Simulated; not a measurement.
# ZrGeTe3 (built on the sites of a database entry of ZrPbO3): a soft mode frozen in

Aim: this structure of ZrGeTe3 (built on the sites of a database entry of ZrPbO3) is to be tested for unstable modes, and one is followed downhill.

Main program and level: unnamed code; DFT PBEsol, scalar-relativistic, plane waves, PAW.

Most raw output is cut from this account.

The structure was built from a prototype and need not be the compound's stable phase.

## Step 1: Set-up

The structure is cubic, space group Pm-3m (No. 221). Conventional cell: a = 5.495 Å, b = 5.495 Å, c = 5.495 Å, α = 90.00°, β = 90.00°, γ = 90.00°. Nearest to Zr lie 6 Te at 2.75 Å. Nearest to Ge lie 12 Te at 3.89 Å. Nearest to Te lie 2 Zr at 2.75 Å. Farther neighbours and most contacts between anions are not listed.

## Step 2: Response at finite wavevector

The cell comes from relaxations at this level that are not shown. Stability and thermal properties need the whole zone. Linear response on a 2×2×2 q mesh gives force constants as far as a supercell of that size would.

input.yaml reads:

```yaml
crystal:
  lattice:
    - [5.4945053089, 0.0, 0.0]
    - [0.0, 5.4945053089, 0.0]
    - [0.0, 0.0, 5.4945053089]
  atoms:
    - { symbol: Zr, position: [0.0, 0.0, 0.0] }
    - { symbol: Ge, position: [0.5, 0.5, 0.5] }
    - { symbol: Te, position: [0.5, 0.0, 0.0] }
    - { symbol: Te, position: [0.0, 0.0, 0.5] }
    - { symbol: Te, position: [0.0, 0.5, 0.0] }
kpoints:
  mp_grid: { grid: [6, 6, 6] }
hamiltonian:
  xc: pbesol
scf:
  occupations: { method: methfessel_paxton, width: 0.15 }
output:
  eigenvalues: true
phonons:
  method: dfpt
  qmesh: [2, 2, 2]
  temperatures: { t_max: 1000, t_step: 50 }
  qpath:
    path:
      - [[0.0, 0.0, 0.0], [0.0, 0.5, 0.0], [0.5, 0.5, 0.0], [0.0, 0.0, 0.0], [0.5, 0.5, 0.5], [0.0, 0.5, 0.0]]
      - [[0.5, 0.5, 0.5], [0.5, 0.5, 0.0]]
    npoints: 10
```

Launch:

```
$ dft run input.yaml --threads 8 --pin off --max-ram 14336MiB --backend cpu --events-out ev --progress --plain --runs-dir out
```

It took 2.6 min on 8 threads of Arm Neoverse V2, shared host; peak memory 1.8 GiB; 19 min of CPU time.

This step gave:

```
volume per atom                                         : 33.18 Å³
gap on the k-mesh                                       : 0 eV
sum-rule residual before enforcement                    : 1.02e-4 eV/Å²
lowest frequency on the path                            : -122.4 cm⁻¹
point group                                             : m-3m
highest frequency on the path or at a solved wavevector : 222.1 cm⁻¹
highest optical mode at the zone centre (no LO-TO term) : 215.6 cm⁻¹
lowest optical zone-centre mode                         : -118.0 cm⁻¹
lowest mode on the q mesh (acoustic modes at Γ apart)   : -122.4 cm⁻¹
```

Frequencies (cm⁻¹) solved at each irreducible wavevector; negative means imaginary. Frequencies by wavevector, by row:

| q in reciprocal lattice units | star | mode 1 | mode 2 | mode 3 | mode 4 | mode 13 | mode 14 | mode 15 |
| --- | --- | --- | --- | --- | --- | --- | --- | --- |
| 0 0 0 | 1 | -118 | -118 | -118 | -79.7 | 215.6 | 215.6 | 215.6 |
| 0 0 -0.5 | 3 | -113.5 | -113.5 | -89.4 | -80.9 | 184.7 | 219.1 | 219.1 |
| 0 -0.5 -0.5 | 3 | -122.4 | -122.4 | -102.9 | -92.4 | 164.8 | 194 | 222.1 |
| -0.5 -0.5 -0.5 | 1 | -110.2 | -110.2 | -110.2 | -91.9 | 156 | 156 | 204.1 |

Interpolated from a 2×2×2 q mesh. Phonon branches along the path, in cm⁻¹:

| point | branch 1 | branch 2 | branch 3 | branch 4 | branch 12 | branch 13 | branch 14 | branch 15 |
| --- | --- | --- | --- | --- | --- | --- | --- | --- |
| Γ | -118 | -118 | -118 | -80 | 0 | 216 | 216 | 216 |
| halfway | -116 | -116 | -105 | -80 | 102 | 210 | 217 | 217 |
| X | -114 | -114 | -89 | -81 | 174 | 185 | 219 | 219 |
| halfway | -118 | -111 | -104 | -92 | 169 | 180 | 212 | 221 |
| M | -122 | -122 | -103 | -92 | 165 | 165 | 194 | 222 |
| halfway | -118 | -111 | -107 | -87 | 103 | 205 | 214 | 219 |
| Γ | -118 | -118 | -118 | -80 | 0 | 216 | 216 | 216 |
| halfway | -114 | -114 | -104 | -87 | 104 | 205 | 205 | 218 |
| R | -110 | -110 | -110 | -92 | 156 | 156 | 156 | 204 |
| halfway | -112 | -111 | -111 | -91 | 165 | 176 | 205 | 217 |
| X | -114 | -114 | -89 | -81 | 174 | 185 | 219 | 219 |
| jump to R | -110 | -110 | -110 | -92 | 156 | 156 | 156 | 204 |
| halfway | -116 | -116 | -102 | -98 | 160 | 160 | 187 | 214 |
| M | -122 | -122 | -103 | -92 | 165 | 165 | 194 | 222 |

Symmetry leaves 4 wavevectors to solve. The lowest mode among them, the acoustic zeros apart, lies at q = (0, -0.5, -0.5) and is imaginary, 122.4i cm⁻¹, so the energy falls along it.

## Step 3: The mode frozen in, largest atomic shift 0 Å

The mode followed lies at Γ with frequency 118.0i cm⁻¹ and is 3-fold degenerate, one of the unstable modes though not the softest. At small amplitude the distorted cell has space group no. 99 by a symmetry search on the positions. The undistorted cell that holds it gives the zero of energy on the same k mesh.

input.yaml, the sections that differ from step 2:

```yaml
output:
  forces: true
  stress: true
  eigenvalues: true
# crystal, kpoints, hamiltonian, scf: as in step 2
# phonons: removed
```

It took 1.6 s on 8 threads; peak memory 0.7 GiB; 10 s of CPU time.

This step gave:

```
pressure                         : 0.009740 GPa
energy from the undistorted cell : 0 meV/atom
```

The run ends at a pressure of 0.01 GPa.

## Step 4: The mode frozen in, largest atomic shift 0.6 Å

The atoms are moved along the unstable eigenvector, the largest shift by 0.6 Å, with the cell fixed.

input.yaml, the sections that differ from step 3:

```yaml
crystal:
  lattice:
    - [5.4945053089, 0.0, 0.0]
    - [0.0, 5.4945053089, 0.0]
    - [0.0, 0.0, 5.4945053089]
  atoms:
    - { symbol: Zr, position: [0.0, 0.0095485433, 0.0] }
    - { symbol: Ge, position: [0.5, 0.6092000037, 0.5] }
    - { symbol: Te, position: [0.5, -0.0328734895, 0.0] }
    - { symbol: Te, position: [0.0, -0.0328734895, 0.5] }
    - { symbol: Te, position: [0.0, 0.496763958, 0.0] }
# kpoints, hamiltonian, scf, output: as in step 3
```

Elapsed: 3.9 s, on 8 threads; peak memory 0.69 GiB.

Numbers from this step:

* pressure: 0.4999 GPa
* energy from the undistorted cell: -153.2 meV/atom

The energy, extrapolated to zero smearing, is -153.18 meV/atom against the undistorted cell.

The run ends at a pressure of 0.50 GPa, with forces up to 1.5 eV/Å.

## Step 5: Energy along the mode, all amplitudes (two of the runs are shown above)

An imaginary frequency means negative curvature, so the energy should fall and then rise again as anharmonic terms take over.

Numbers from this step:

```
depth at the lowest point sampled  : 153.2 meV/atom
largest atomic shift at that point : 0.6 Å
```

Table of energy from the parent by largest atomic shift:

| largest atomic shift (Å) | energy from the parent (meV/atom) |
| --- | --- |
| 0.000 | 0 |
| 0.040 | -0.795 |
| 0.080 | -3.18 |
| 0.140 | -9.72 |
| 0.220 | -23.9 |
| 0.320 | -50.0 |
| 0.450 | -94.4 |
| 0.600 | -153 |

Displacement at unit largest shift by atom:

| atom | x (Å) | y (Å) | z (Å) | size |
| --- | --- | --- | --- | --- |
| Zr1 | 0.00 | 0.09 | 0.00 | 0.09 |
| Ge2 | 0.00 | 1.00 | 0.00 | 1.00 |
| Te3 | 0.00 | -0.30 | 0.00 | 0.30 |
| Te4 | 0.00 | -0.30 | 0.00 | 0.30 |
| Te5 | 0.00 | -0.03 | 0.00 | 0.03 |

The lowest of the steps tried is the last one, at 0.6 Å, 153 meV/atom below the parent; the bottom of the well need not coincide with a step.

## Step 6: Relaxation from the frozen mode

Starting from the lowest point found, all atoms and the cell are let go, so that strain and other modes of the same symmetry can join in.

Changes to input.yaml since step 4:

```diff
@@ -21 +21,6 @@
   eigenvalues: true
+relax:
+  adjacent_minimum: "off"
+  f_tol: 0.002
+  max_steps: 120
+  cell: { stress_tol: 0.03 }
```

The job ended after 84 s (8 threads; peak memory 0.76 GiB; 10 min of CPU time).

The steps of the relaxation:

| step | energy less that of the first step (eV) | largest force component (eV/Å) | pressure (GPa) | volume (Å³) |
| --- | --- | --- | --- | --- |
| 1 | 0.0000 | 1.4696 | 0.50 | 165.88 |
| 2 | -0.4340 | 1.1918 | 0.06 | 168.64 |
| 3 | -0.7487 | 0.5219 | 0.72 | 169.11 |
| 4 | -0.8675 | 0.3202 | -0.06 | 171.57 |
| 5 | -0.8980 | 0.2982 | 0.15 | 172.43 |
| 6 | -0.9101 | 0.0620 | 0.03 | 173.03 |
| 7 | -0.9201 | 0.2194 | -0.06 | 172.78 |
| 8 | -0.9267 | 0.0548 | 0.00 | 172.76 |
| 9 | -0.9291 | 0.0229 | -0.02 | 173.02 |
| 10 | -0.9306 | 0.0336 | 0.01 | 173.18 |
| 11 | -0.9308 | 0.0238 | 0.01 | 173.70 |
| 12 | -0.9308 | 0.0012 | 0.00 | 173.66 |
| 13* | -0.9340 | 0.0041 | 0.03 | 173.66 |
| 14 | -0.9344 | 0.0261 | -0.08 | 174.43 |
| 15 | -0.9348 | 0.0122 | -0.03 | 174.67 |
| 16 | -0.9348 | 0.0028 | 0.00 | 174.66 |
| 17 | -0.9348 | 0.0008 | 0.00 | 174.65 |
| 18* | -0.9350 | 0.0009 | 0.00 | 174.65 |

Relaxation steps marked * repeat the geometry before them on a plane-wave basis chosen anew for their cell, so energy and pressure can jump there.

The run keeps the 8 symmetry operations that it works with, so distortions that break them were not tested.

| cell as run | before | after | change |
| --- | --- | --- | --- |
| a (Å) | 5.495 | 5.292 | -3.7 % |
| b (Å) | 5.495 | 6.235 | +13.5 % |
| c (Å) | 5.495 | 5.292 | -3.7 % |
| volume (Å³/atom) | 33.18 | 34.93 | +5.3 % |

The atoms that moved most (Å, as changes of fractional coordinates times the final cell):

| atom | dx | dy | dz | length |
| --- | --- | --- | --- | --- |
| Ge2 | 0.000 | 0.507 | 0.000 | 0.507 |
| Te3 | 0.000 | -0.432 | 0.000 | 0.432 |
| Te4 | 0.000 | -0.432 | 0.000 | 0.432 |
| Zr1 | 0.000 | 0.390 | 0.000 | 0.390 |
| Te5 | 0.000 | -0.033 | 0.000 | 0.033 |

The relaxed structure:

```xyz
5
Lattice="5.2924 0.0000 0.0000 0.0000 6.2353 0.0000 0.0000 0.0000 5.2924" Properties=species:S:1:pos:R:3 pbc="T T T"
Zr    0.0000    0.4500    0.0000
Ge    2.6462    4.3054    2.6462
Te    2.6462   -0.6370    0.0000
Te    0.0000   -0.6370    2.6462
Te    0.0000    3.0640    0.0000
```

Numbers from this step:

| Item | Value |
| --- | --- |
| pressure | -5.03e-4 GPa |
| volume per atom | 34.93 Å³ |

The distorted start has space group P4mm; the relaxation ends in P4mm.

## Step 7: The new phase in its own primitive cell

The relaxed structure is symmetrised, reduced to its primitive cell and relaxed tightly, as its phonons need.

input.yaml, the sections that differ from step 6:

```yaml
crystal:
  lattice:
    - [5.292437062, 0.0, 0.0]
    - [0.0, 5.292437062, 0.0]
    - [0.0, 0.0, 6.2352811969]
  atoms:
    - { symbol: Zr, position: [0.0, 0.0, 0.9278240985] }
    - { symbol: Ge, position: [0.5, 0.5, 0.3095060452] }
    - { symbol: Te, position: [0.5, 0.0, 0.1021528934] }
    - { symbol: Te, position: [0.0, 0.5, 0.1021528934] }
    - { symbol: Te, position: [0.0, 0.0, 0.5085985435] }
relax:
  adjacent_minimum: "off"
  f_tol: 0.001
  max_steps: 60
  cell: { stress_tol: 0.01 }
# kpoints, hamiltonian, scf, output: as in step 6
```

Run time: 10 s. Hardware: 8 threads; peak memory 0.76 GiB; 76 s of CPU time.

Little changed from the start: no atom moved by 0.005 Å and no cell edge by 0.1 %.

The largest force component left is 0.87 meV/Å and the pressure is -0.001 GPa, within the tolerances set. The cell now holds 34.93 Å³/atom.

## Step 8: Modes of the new phase

A relaxed structure may still be a saddle point, so its zone-centre modes are computed. No field response is asked, since the mesh shows no gap.

Changes to input.yaml since step 7:

```diff
@@ -18,9 +18,4 @@
 output:
-  forces: true
-  stress: true
   eigenvalues: true
-relax:
-  adjacent_minimum: "off"
-  f_tol: 0.001
-  max_steps: 60
-  cell: { stress_tol: 0.01 }
+phonons:
+  method: dfpt
```

The job ended after 78 s (8 threads; peak memory 2.1 GiB; 9.7 min of CPU time).

Numbers from this step:

```
sum-rule residual before enforcement                    : 1.20e-4 eV/Å²
point group                                             : 4mm
highest optical mode at the zone centre (no LO-TO term) : 254.4 cm⁻¹
lowest optical zone-centre mode                         : -45.86 cm⁻¹
```

Patterns of degenerate modes are one choice out of their space. The modes at Γ (shares of kinetic energy by element, %) (negative means imaginary):

| mode | frequency (cm⁻¹) | symmetry | Zr % | Ge % | Te % |
| --- | --- | --- | --- | --- | --- |
| 1 | -45.9 | E | 9 | 61 | 30 |
| 2 | -45.9 | E | 9 | 61 | 30 |
| 3 | 0.0 | acoustic | 17 | 13 | 70 |
| 4 | 0.0 | acoustic | 17 | 13 | 70 |
| 5 | 0.0 | acoustic | 17 | 13 | 70 |
| 6 | 55.6 | E | 21 | 2 | 77 |
| 7 | 55.6 | E | 21 | 2 | 77 |
| 8 | 75.5 | E | 6 | 24 | 70 |
| 9 | 75.5 | E | 6 | 24 | 70 |
| 10 | 84.1 | B1 | 0 | 0 | 100 |
| 11 | 94.4 | A1 | 15 | 27 | 58 |
| 12 | 134.5 | A1 | 1 | 59 | 40 |
| 13 | 205.5 | E | 48 | 0 | 52 |
| 14 | 205.5 | E | 48 | 0 | 52 |
| 15 | 254.4 | A1 | 68 | 0 | 32 |

Displacements in mode 2 (-45.9 cm⁻¹), the largest set to 1:
```
Zr1  0.01 -0.34  0.00
Ge2 -0.02  1.00  0.00
Te3  0.00  0.29  0.00
Te4  0.00 -0.22  0.00
Te5  0.01 -0.39  0.00
```

Displacements in mode 15 (254.4 cm⁻¹), the largest set to 1:
```
Zr1  0.00  0.00  1.00
Ge2  0.00  0.00 -0.04
Te3  0.00  0.00 -0.06
Te4  0.00  0.00 -0.06
Te5  0.00  0.00 -0.58
```

Before it was imposed, the acoustic sum rule was missed by 1.2e-4 eV/Å². Small misses are needed for a sound result but don't prove that mesh and cutoff are converged. The lowest optical mode is imaginary, 45.9i cm⁻¹, so the energy falls along it.

## Step 9: Results

```
unstable mode of the parent                                                      : q = (0, 0, 0), 118i cm⁻¹
depth at the lowest point sampled                                                : 153 meV/atom
largest atomic shift at that point                                               : 0.6 Å
space group reached (within 0.01 Å)                                              : P4mm
energy gained over the parent (first relaxation, on the mesh of the frozen mode) : 340 meV/atom
volume per atom, phase reached                                                   : 34.9 Å³
lowest optical zone-centre mode, phase reached                                   : -45.9 cm⁻¹
highest optical mode at the zone centre (no LO-TO term), phase reached           : 254 cm⁻¹
```

**Reading.** Along this mode the structure falls into P4mm, 340 meV/atom below the parent. At the parent's cell the well is 153.2 meV/atom deep on the steps tried, with its lowest point at a shift of 0.6 Å. That is the last step tried, so the steps alone don't bracket the bottom of the well. Relaxing atoms and cell changes the gain by +186.57 meV/atom against the lowest step (energies at zero smearing). The new phase still has an imaginary mode at the zone centre of its cell, so it is a saddle point on the way to a lower structure. Of the 6 patterns followed to their end from this parent, this one ends 129 meV/atom above the lowest, R3m. Each path keeps the symmetry of its pattern, so a lower phase may lie along a pattern not tried. With no gap, or one that is small against the smearing, the frequencies hang on the k mesh and the smearing, most of all near Kohn anomalies. A semilocal functional can close a gap that the real compound would have, so the metallic treatment may be an artefact of the level. Spin-orbit coupling is left out, which can matter for the heavy elements here. A phonon run warned that its eigensolver left some bands unconverged in a pass. The starting cell was built on a prototype and not taken from a measurement, so the phase need not exist.

[Logs are printed without paths, hosts, clocks, repeated set-up lines and the standing remarks that a program may print on its own settings, such as how far it seeks lower states.]

[Hosts, paths, dates, database ids (printed as entryN), source tags and the programs' standing remarks are cut or masked in the printed files.]
